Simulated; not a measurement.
# SiC/AlN/NbC: a contact from a semiconductor to a metal, part 4 of 5

Wanted: barrier heights, local density of states and T(E) for SiC/AlN/NbC. The semiconductor is SiC zinc blende(111), undoped, with its far face capped by hydrogen, and the metal is NbC rock salt(111), with AlN zinc blende(111) between them (whole bilayers). After relaxation the nearest pair at the metal is Nb–Al at 3.16 Å, at a slant. The common net has a side of 3.104 Å, which strains the semiconductor by +0.2 %, the layer between by -0.2 % and the metal by -2.5 %, against typed lattice constants near PBE's. The first steps treat the bulk crystals alone.

PBE DFT, plane waves, PAW files (the session's first sound run).

So far, transmission at the Fermi level (a spin, zone mean): step 5 (T(E) from the semiconductor into the metal, atomic planes …) 0.00293. Also channels of the lower lead: step 5 0.0278.

## 6. T(E) from the semiconductor into the metal, atomic planes in the barrier 6, gap between the electrodes 10.27 Å

Level of this step: PBE DFT, plane waves, PAW files; ballistic transmission by layer matching between semi-infinite leads.

System of this step: SiC/AlN/NbC. The cell holds 34 atoms: 13 C, 7 Si, 3 N, 3 Al, 7 Nb and 1 H. Its edges and angles: a = 3.104 Å, b = 3.104 Å, c = 56.839 Å, α = 90.0°, β = 90.0°, γ = 120.0°. Regions: left electrode, 14 atoms (7 C and 7 Si); barrier, 6 atoms (3 N and 3 Al); right electrode, 13 atoms (7 Nb and 6 C). Vacuum lies along c.

A thicker layer between them.

Input file input.yaml:

```yaml
crystal:
  lattice:
    - [3.104, 0.0, 0.0]
    - [-1.552, 2.6881428533, 0.0]
    - [0.0, 0.0, 56.8394992107]
  atoms:
    - { symbol: C, position: [0.66666667, 0.33333333, 0.1425065335] }
    - { symbol: Si, position: [0.0, 0.0, 0.1536009473] }
    - { symbol: C, position: [0.0, 0.0, 0.1869736255] }
    - { symbol: Si, position: [0.33333333, 0.66666667, 0.1980680393] }
    - { symbol: C, position: [0.33333333, 0.66666667, 0.2314407175] }
    - { symbol: Si, position: [0.66666667, 0.33333333, 0.2425351313] }
    - { symbol: C, position: [0.66666667, 0.33333333, 0.2759078095] }
    - { symbol: Si, position: [0.0, 0.0, 0.2870022233] }
    - { symbol: C, position: [0.0, 0.0, 0.3203749015] }
    - { symbol: Si, position: [0.33333333, 0.66666667, 0.3314693152] }
    - { symbol: C, position: [0.33333333, 0.66666667, 0.3648419935] }
    - { symbol: Si, position: [0.66666667, 0.33333333, 0.3759364072] }
    - { symbol: C, position: [0.66666667, 0.33333333, 0.4095272238] }
    - { symbol: Si, position: [0.0, 0.0, 0.4200490346] }
    - { symbol: "N", position: [0.0, 0.0, 0.4516934269] }
    - { symbol: Al, position: [0.33333333, 0.66666667, 0.464008405] }
    - { symbol: "N", position: [0.33333333, 0.66666667, 0.4966168837] }
    - { symbol: Al, position: [0.66666667, 0.33333333, 0.5089410062] }
    - { symbol: "N", position: [0.66666667, 0.33333333, 0.5416778474] }
    - { symbol: Al, position: [0.0, 0.0, 0.5549190308] }
    - { symbol: Nb, position: [0.33333333, 0.66666667, 0.6007274574] }
    - { symbol: C, position: [0.66666667, 0.33333333, 0.6217801399] }
    - { symbol: Nb, position: [0.0, 0.0, 0.6455374604] }
    - { symbol: C, position: [0.33333333, 0.66666667, 0.6686683349] }
    - { symbol: Nb, position: [0.66666667, 0.33333333, 0.6917992094] }
    - { symbol: C, position: [0.0, 0.0, 0.7149300839] }
    - { symbol: Nb, position: [0.33333333, 0.66666667, 0.7380609584] }
    - { symbol: C, position: [0.66666667, 0.33333333, 0.761191833] }
    - { symbol: Nb, position: [0.0, 0.0, 0.7843227075] }
    - { symbol: C, position: [0.33333333, 0.66666667, 0.807453582] }
    - { symbol: Nb, position: [0.66666667, 0.33333333, 0.8305844565] }
    - { symbol: C, position: [0.0, 0.0, 0.8537153311] }
    - { symbol: Nb, position: [0.33333333, 0.66666667, 0.8768462056] }
    - { symbol: H, position: [0.66666667, 0.33333333, 0.1231537944] }
kpoints:
  mp_grid: { grid: [12, 12, 1] }
scf:
  occupations: { method: fermi_dirac, width: 0.1 }
  max_iter: 150
hamiltonian:
  xc: pbe
efield:
  axis: 3
  dipole_correction: true
output:
  transmission:
    kmesh: [18, 18]
    e_range: [-2.5, 2.5]
    de: 0.05
    leads: [[5, 7], [26, 28]]
  dos: { projected: true, e_range: [-6, 5], de: 0.05 }
  write_potential: true
  write_density: true
  volumetric_format: npy
```

The run is started by

```console
> dft run input.yaml --threads 4 --pin off --max-ram 16384MiB --backend cpu --events-out ev --progress --plain --runs-dir out
```

Numbers of over 12 decimals in the logs are rounded to 6 here.

What it wrote:

```text
[...]
Crystal: 34 atoms, lattice volume = 474.269 Å³
Basis set: ecut = 420 eV, 9201 PW (Γ)
Bands: 132, of which v1, the nominal top of the filled ones, is band 98 counted from 1 (97 counted from 0)
Symmetry: 6 space group operations
[...]
k-points: 19 of 144 (time reversal used)
[...]
SCF iter   1: F=—  HF=-42375.339138 eV  |F-HF|=—  |Δ(HF+E_count)|=         —  Δρ=7.24e-3  dr2=7.36e0  ethr=1.77e-3  p=-0.080 e·Å  D=-3.04e-2 V/Å  ΔV_dip=1.73 eV  dr2_dipole=8.86e-1  V_vac-E_F(+/−)=4.69/2.96 eV  ⟨swp⟩=10.3  Hψ=13197  notcnv=0  defer=110
[...]
SCF iter  20: F=-42375.064827 eV  HF=-42375.064827 eV  |F-HF|=7.46e-8  |Δ(HF+E_count)|=   1.27e-8  Δρ=7.98e-7  dr2=4.22e-8  ethr=5.10e-11  p=-0.086 e·Å  D=-3.27e-2 V/Å  ΔV_dip=1.86 eV  dr2_dipole=3.48e-8  V_vac-E_F(+/−)=4.58/2.76 eV  ⟨swp⟩=21.6  Hψ=11743  notcnv=0
[...]
SCF 1 converged in 20 iterations: F = -42375.064827 eV  dr2 = 4.22e-8
[...]
transmission: 189 of 1887 steps passed
transmission: 378 of 1887 steps passed
[...]
transmission: 1887 of 1887 steps passed
[...]
SCF converged after 20 iterations
Free energy (F): -42375.064827 eV
[...]
Internal energy: -42374.830463 eV  (E = F + TS)
E sigma→0 (E₀):  -42374.947645 eV
Entropy (-TS):   -0.234364 eV (-6.893 meV/atom)
Fermi energy:    9.887085 eV
Dipole field:    D = -0.032488 V/Å  (p = -0.085150 e·Å, saw-weighted, corrected)
Work function:   Φ+ = 4.5790 eV (in doubt: plateau slope 1.7e-1 eV/Å)   Φ− = 2.7595 eV
[...]
--- Band table (eV; the first three rows and the last of 19) ---
  k-point 0: bands = [... 94 lower, 8.8490, 8.8490, 9.4336, 9.4657, 9.4657, 9.8556, 9.8556, 9.9395, ... 30 higher]
  k-point 1: bands = [... 94 lower, 8.6254, 9.0468, 9.1045, 9.3595, 9.5061, 9.6669, 10.0262, 10.0804, ... 30 higher]
  k-point 2: bands = [... 94 lower, 8.4428, 8.8695, 9.1529, 9.4717, 9.5075, 9.8965, 9.9376, 10.3308, ... 30 higher]
  k-point 18: bands = [... 94 lower, 9.2504, 9.4509, 10.7311, 10.8630, 10.9149, 10.9222, 11.1348, 11.4784, ... 30 higher]
--- Transmission ---
  basis      : 73 plane waves across, 51 finite elements along
  points     : 37, standing for a mesh of 18 x 18
[...]
channels       : 2.777778e-2 a spin
[...]
slowest decay  : 0.0739 /Å at (0.4444, 0.0556)
  crystal 1  : C1Nb1, at the sites [26, 28], period 2.6295 Å, over 14.46 Å; its Hamiltonian steps by up to 75.4 meV: too much for a lead, lay more layers or, if its atoms are ordered, name the step of that order
[...]
channels       : 1.129630e0 a spin
[...]
slowest decay  : 0.1080 /Å at (0.3333, 0.2778)
  junction   : crystal 0 to crystal 1, 16.95 to 42.08 Å
    transmission   : 1.293411e-3 a spin
[...]
```

Wall time 2.9 min (4 threads of Arm Neoverse V2, shared host); peak memory 2.4 GiB; 11 min of CPU time.

This step gave:

```yaml
free_energy: -42375.0648 eV
fermi_energy: 9.887 eV
transmission_at_the_fermi_level_a_spin_zone_mean: 0.001293
potential_step_in_the_lower_lead: 112.8 meV
potential_step_in_the_upper_lead: 75.4 meV
```

One spin. The transmission, zone mean by energy, zero at the Fermi level:

| energy (eV) | transmission, zone mean |
| --- | --- |
| -2.400 | 8.4e-4 |
| -2.200 | 4.7e-4 |
| -2.000 | 6.0e-4 |
| -1.800 | 0.00263 |
| -1.600 | 9.9e-4 |
| -1.400 | 0 |
| -1.200 | 0 |
| -1.000 | 0 |
| -0.800 | 0 |
| -0.600 | 0 |
| -0.400 | 0 |
| -0.200 | 0 |
| 0.000 | 0.00129 |
| 0.200 | 0.0317 |
| 0.350 | 0.0690 |
| 0.400 | 0.0456 |
| 0.600 | 0.0158 |
| 0.800 | 0.00925 |
| 1.000 | 0.00831 |
| 1.200 | 0.00881 |
| 1.400 | 0.0170 |
| 1.600 | 0.0205 |
| 1.800 | 0.0358 |
| 2.000 | 0.0693 |
| 2.050 | 0.0790 |
| 2.200 | 0.0852 |
| 2.400 | 0.120 |
| 2.450 | 0.124 |

One spin. Open channels, zone mean against energy, zero at the Fermi level:

| energy (eV) | lower lead | upper lead |
| --- | --- | --- |
| -2.400 | 0.824 | 0.593 |
| -2.200 | 0.620 | 0.444 |
| -2.000 | 0.435 | 0.333 |
| -1.800 | 0.287 | 0.352 |
| -1.600 | 0.102 | 0.367 |
| -1.400 | 0 | 0.525 |
| -1.200 | 0 | 0.657 |
| -1.000 | 0 | 0.787 |
| -0.800 | 0 | 0.917 |
| -0.600 | 0 | 0.892 |
| -0.400 | 0 | 1.08 |
| -0.200 | 0 | 1.15 |
| 0.000 | 0.0278 | 1.13 |
| 0.200 | 0.0648 | 1.31 |
| 0.400 | 0.120 | 1.34 |
| 0.600 | 0.176 | 1.40 |
| 0.800 | 0.213 | 1.43 |
| 1.000 | 0.306 | 1.75 |
| 1.200 | 0.343 | 1.71 |
| 1.400 | 0.361 | 1.60 |
| 1.600 | 0.472 | 1.71 |
| 1.800 | 0.565 | 1.97 |
| 2.000 | 0.602 | 2.17 |
| 2.200 | 0.639 | 1.81 |
| 2.400 | 0.843 | 1.65 |

Transmission over k1 and k2. At 0.0000 eV from the Fermi level.

Ten even steps from '_' (0.0000) to '@' (0.0723):
```
__==______________==________________
____________________________________
____________________________________
____________________________________
____________________________________
____________________________________
____________________________________
____________________________________
@@==______________________________==
____________________________________
____________________________________
____________________________________
____________________________________
____________________________________
____________________________________
____________________________________
__________________==______________==
@@________________@@________________
```
Columns: k1 (b1) from -0.5 to 0.444; rows upwards: k2 (b2) from -0.5 to 0.444.

Projected DOS an atom over height of the atomic layer and energy from the Fermi level. Layers: H C Si C Si C Si C Si C Si C Si C Si N Al N Al N Al Nb C Nb C Nb C Nb C Nb C Nb C Nb; projections on atoms miss part of the total, and the computed bands can run out at the top of the range; a column is the mean of 3 neighbouring layers, the last of those left over.

Ten even steps from '_' (0.00 states/eV) to '@' (2.04 states/eV), each cell a mean:
```
..__________..::______::
..........__..::......::
..............::......::
....::......__==++%%==**
______......__++::==--++
________....__++--++--##
______________==::==--@@
______________::..--::++
______________::::--..==
______________::..::..++
______________::....__@@
______________::......##
____________..::____..++
____________..--......::
__......________________
..--::::____..__........
..--::--....::....::::::
..--::--::--::==--::====
..--::::::==::**##%%##--
..::::--::--..==++++++::
..::..::::==..::::::::..
......::..::....::::::..
```
Columns: height of the atomic layer (Å) from 7.94 to 49.8 (not evenly spaced); rows upwards: energy from the Fermi level (eV) from -6 to 5.

The semiconductor's channels close between -1.55 and -0.10 eV. In the worse lead the potential repeats within 113 meV, which the program flags as too much for a lead, so a field runs through the lead, as a polar stacking gives, or the lead is short. At one or more of this run's solves the program warned of density in the dipole ramp over its bound, where dipole, forces and levels can be off.

## 7. T(E) from the semiconductor into the metal, atomic planes in the barrier 8, gap between the electrodes 12.83 Å

System of this step: SiC/AlN/NbC. The cell holds 36 atoms: 13 C, 7 Si, 4 N, 4 Al, 7 Nb and 1 H. Cell: a = 3.104 Å, b = 3.104 Å, c = 59.401 Å, α = 90.0°, β = 90.0°, γ = 120.0°. Regions: left electrode, 14 atoms (7 C and 7 Si); barrier, 8 atoms (4 N and 4 Al); right electrode, 13 atoms (7 Nb and 6 C). Vacuum lies along c.

A thicker layer between them.

Input file input.yaml:

```yaml
crystal:
  lattice:
    - [3.104, 0.0, 0.0]
    - [-1.552, 2.6881428533, 0.0]
    - [0.0, 0.0, 59.4007418172]
  atoms:
    - { symbol: C, position: [0.66666667, 0.33333333, 0.1363619334] }
    - { symbol: Si, position: [0.0, 0.0, 0.1469779779] }
    - { symbol: C, position: [0.0, 0.0, 0.1789116923] }
    - { symbol: Si, position: [0.33333333, 0.66666667, 0.1895277368] }
    - { symbol: C, position: [0.33333333, 0.66666667, 0.2214614511] }
    - { symbol: Si, position: [0.66666667, 0.33333333, 0.2320774957] }
    - { symbol: C, position: [0.66666667, 0.33333333, 0.26401121] }
    - { symbol: Si, position: [0.0, 0.0, 0.2746272545] }
    - { symbol: C, position: [0.0, 0.0, 0.3065609688] }
    - { symbol: Si, position: [0.33333333, 0.66666667, 0.3171770134] }
    - { symbol: C, position: [0.33333333, 0.66666667, 0.3491107277] }
    - { symbol: Si, position: [0.66666667, 0.33333333, 0.3597267722] }
    - { symbol: C, position: [0.66666667, 0.33333333, 0.3918692191] }
    - { symbol: Si, position: [0.0, 0.0, 0.4019373503] }
    - { symbol: "N", position: [0.0, 0.0, 0.4322172989] }
    - { symbol: Al, position: [0.33333333, 0.66666667, 0.4440012795] }
    - { symbol: "N", position: [0.33333333, 0.66666667, 0.4752037451] }
    - { symbol: Al, position: [0.66666667, 0.33333333, 0.4869964757] }
    - { symbol: "N", position: [0.66666667, 0.33333333, 0.518321769] }
    - { symbol: Al, position: [0.0, 0.0, 0.5301144997] }
    - { symbol: "N", position: [0.0, 0.0, 0.5614397929] }
    - { symbol: Al, position: [0.33333333, 0.66666667, 0.5741100427] }
    - { symbol: Nb, position: [0.66666667, 0.33333333, 0.6179433004] }
    - { symbol: C, position: [0.0, 0.0, 0.6380882329] }
    - { symbol: Nb, position: [0.33333333, 0.66666667, 0.6608211846] }
    - { symbol: C, position: [0.66666667, 0.33333333, 0.6829547015] }
    - { symbol: Nb, position: [0.0, 0.0, 0.7050882185] }
    - { symbol: C, position: [0.33333333, 0.66666667, 0.7272217354] }
    - { symbol: Nb, position: [0.66666667, 0.33333333, 0.7493552523] }
    - { symbol: C, position: [0.0, 0.0, 0.7714887692] }
    - { symbol: Nb, position: [0.33333333, 0.66666667, 0.7936222862] }
    - { symbol: C, position: [0.66666667, 0.33333333, 0.8157558031] }
    - { symbol: Nb, position: [0.0, 0.0, 0.83788932] }
    - { symbol: C, position: [0.33333333, 0.66666667, 0.8600228369] }
    - { symbol: Nb, position: [0.66666667, 0.33333333, 0.8821563538] }
    - { symbol: H, position: [0.66666667, 0.33333333, 0.1178436462] }
kpoints:
  mp_grid: { grid: [12, 12, 1] }
scf:
  occupations: { method: fermi_dirac, width: 0.1 }
  max_iter: 150
hamiltonian:
  xc: pbe
efield:
  axis: 3
  dipole_correction: true
output:
  transmission:
    kmesh: [18, 18]
    e_range: [-2.5, 2.5]
    de: 0.05
    leads: [[5, 7], [28, 30]]
  dos: { projected: true, e_range: [-6, 5], de: 0.05 }
  write_potential: true
  write_density: true
  volumetric_format: npy
```

What it wrote:

```text
[...]
Crystal: 36 atoms, lattice volume = 495.640 Å³
Basis set: ecut = 420 eV, 9631 PW (Γ)
Bands: 138, of which v1, the nominal top of the filled ones, is band 102 counted from 1 (101 counted from 0)
Symmetry: 6 space group operations
[...]
k-points: 19 of 144 (time reversal used)
[...]
points     : 37, standing for a mesh of 18 x 18
[...]
channels       : 2.777778e-2 a spin
[...]
slowest decay  : 0.0744 /Å at (0.4444, 0.0556)
[...]
channels       : 1.129630e0 a spin
[...]
slowest decay  : 0.1085 /Å at (0.3333, 0.2778)
  junction   : crystal 0 to crystal 1, 16.95 to 44.38 Å
    transmission   : 3.816702e-4 a spin
[...]
[key lines of the parts left out:]
SCF converged after 23 iterations
Free energy (F): -43299.224688 eV
Fermi energy:    9.879247 eV
Dipole field:    D = -0.031162 V/Å  (p = -0.085355 e·Å, saw-weighted, corrected)
Work function:   Φ+ = 4.5820 eV (in doubt: plateau slope 1.7e-1 eV/Å)   Φ− = 2.7568 eV
```

Wall time 3.5 min (4 threads); peak memory 2.6 GiB; 14 min of CPU time.

One spin. Transmission, zone mean against energy, zero at the Fermi level:

energy (eV), transmission, zone mean and a bar:
```
    -2.50     0.0019 #
    -2.35     0.0001 
    -2.25     0.0004 
    -2.10     0.0001 
    -1.95     0.0001 
    -1.80     0.0004 
    -1.70     0.0002 
    -1.55     0.0001 
    -1.40     0.0000 
    -1.30     0.0000 
    -1.15     0.0000 
    -1.00     0.0000 
    -0.90     0.0000 
    -0.75     0.0000 
    -0.60     0.0000 
    -0.45     0.0000 
    -0.35     0.0000 
    -0.20     0.0000 
    -0.05     0.0001 
     0.00     0.0004 
     0.05     0.0008 
     0.20     0.0155 #######
     0.30     0.0474 #####################
     0.35     0.0353 ################
     0.45     0.0142 ######
     0.60     0.0076 ###
     0.75     0.0058 ###
     0.90     0.0058 ###
     1.00     0.0064 ###
     1.15     0.0077 ###
     1.30     0.0120 #####
     1.40     0.0173 ########
     1.55     0.0161 #######
     1.70     0.0256 ###########
     1.80     0.0308 ##############
     1.95     0.0447 ####################
     2.05     0.0588 ##########################
     2.10     0.0496 ######################
     2.25     0.0419 ###################
     2.35     0.0612 ###########################
     2.45     0.0679 ##############################
     2.50     0.0609 ###########################
```

The semiconductor's channels close between -1.55 and -0.10 eV. In the worse lead the potential repeats within 113 meV, which the program flags as too much for a lead, so a field runs through the lead, as a polar stacking gives, or the lead is short. At one or more of this run's solves the program warned of density in the dipole ramp over its bound, where dipole, forces and levels can be off.

## 8. Side by side

Times are for 4 threads of Arm Neoverse V2, shared host. The series side by side:

| no. | gap between the electrodes (Å) | potential step in the lower lead (meV) | time | memory (GiB) |
| --- | --- | --- | --- | --- |
| 1 | 7.71 | 99.6 | 2.6 min | 2.2 |
| 2 | 10.27 | 112.8 | 2.9 min | 2.4 |
| 3 | 12.83 | 113.3 | 3.5 min | 2.6 |

The runs together. Table of transmission, zone mean by energy, zero at the Fermi level:

| energy (eV) | 7.71 | 10.27 | 12.83 |
| --- | --- | --- | --- |
| -2.400 | 0.00305 | 8.4e-4 | 1.3e-4 |
| -2.200 | 0.00323 | 4.7e-4 | 2.0e-4 |
| -2.000 | 0.00522 | 6.0e-4 | 8.9e-5 |
| -1.800 | 0.0159 | 0.00263 | 3.7e-4 |
| -1.750 | 0.0164 | 0.00334 | 6.4e-4 |
| -1.600 | 0.00173 | 9.9e-4 | 4.7e-4 |
| -1.400 | 0 | 0 | 0 |
| -1.200 | 0 | 0 | 0 |
| -1.000 | 0 | 0 | 0 |
| -0.800 | 0 | 0 | 0 |
| -0.600 | 0 | 0 | 0 |
| -0.400 | 0 | 0 | 0 |
| -0.200 | 0 | 0 | 0 |
| 0.000 | 0.00293 | 0.00129 | 3.8e-4 |
| 0.200 | 0.0284 | 0.0317 | 0.0155 |
| 0.350 | 0.0818 | 0.0690 | 0.0353 |
| 0.400 | 0.0896 | 0.0456 | 0.0216 |
| 0.600 | 0.0377 | 0.0158 | 0.00763 |
| 0.800 | 0.0255 | 0.00925 | 0.00576 |
| 1.000 | 0.0224 | 0.00831 | 0.00640 |
| 1.200 | 0.0206 | 0.00881 | 0.00876 |
| 1.400 | 0.0276 | 0.0170 | 0.0173 |
| 1.600 | 0.0398 | 0.0205 | 0.0179 |
| 1.800 | 0.0583 | 0.0358 | 0.0308 |
| 2.000 | 0.0836 | 0.0693 | 0.0543 |
| 2.050 | 0.0919 | 0.0790 | 0.0588 |
| 2.200 | 0.0682 | 0.0852 | 0.0432 |
| 2.400 | 0.114 | 0.120 | 0.0665 |
| 2.450 | 0.0989 | 0.124 | 0.0679 |

(Continued in part 5 of 5.)

[Logs are printed without paths, hosts, clocks, repeated set-up lines and the standing remarks that a program may print on its own settings, such as how far it seeks lower states.]

[Hosts, paths, dates, database ids (printed as entryN), source tags and the programs' standing remarks are cut or masked in the printed files.]
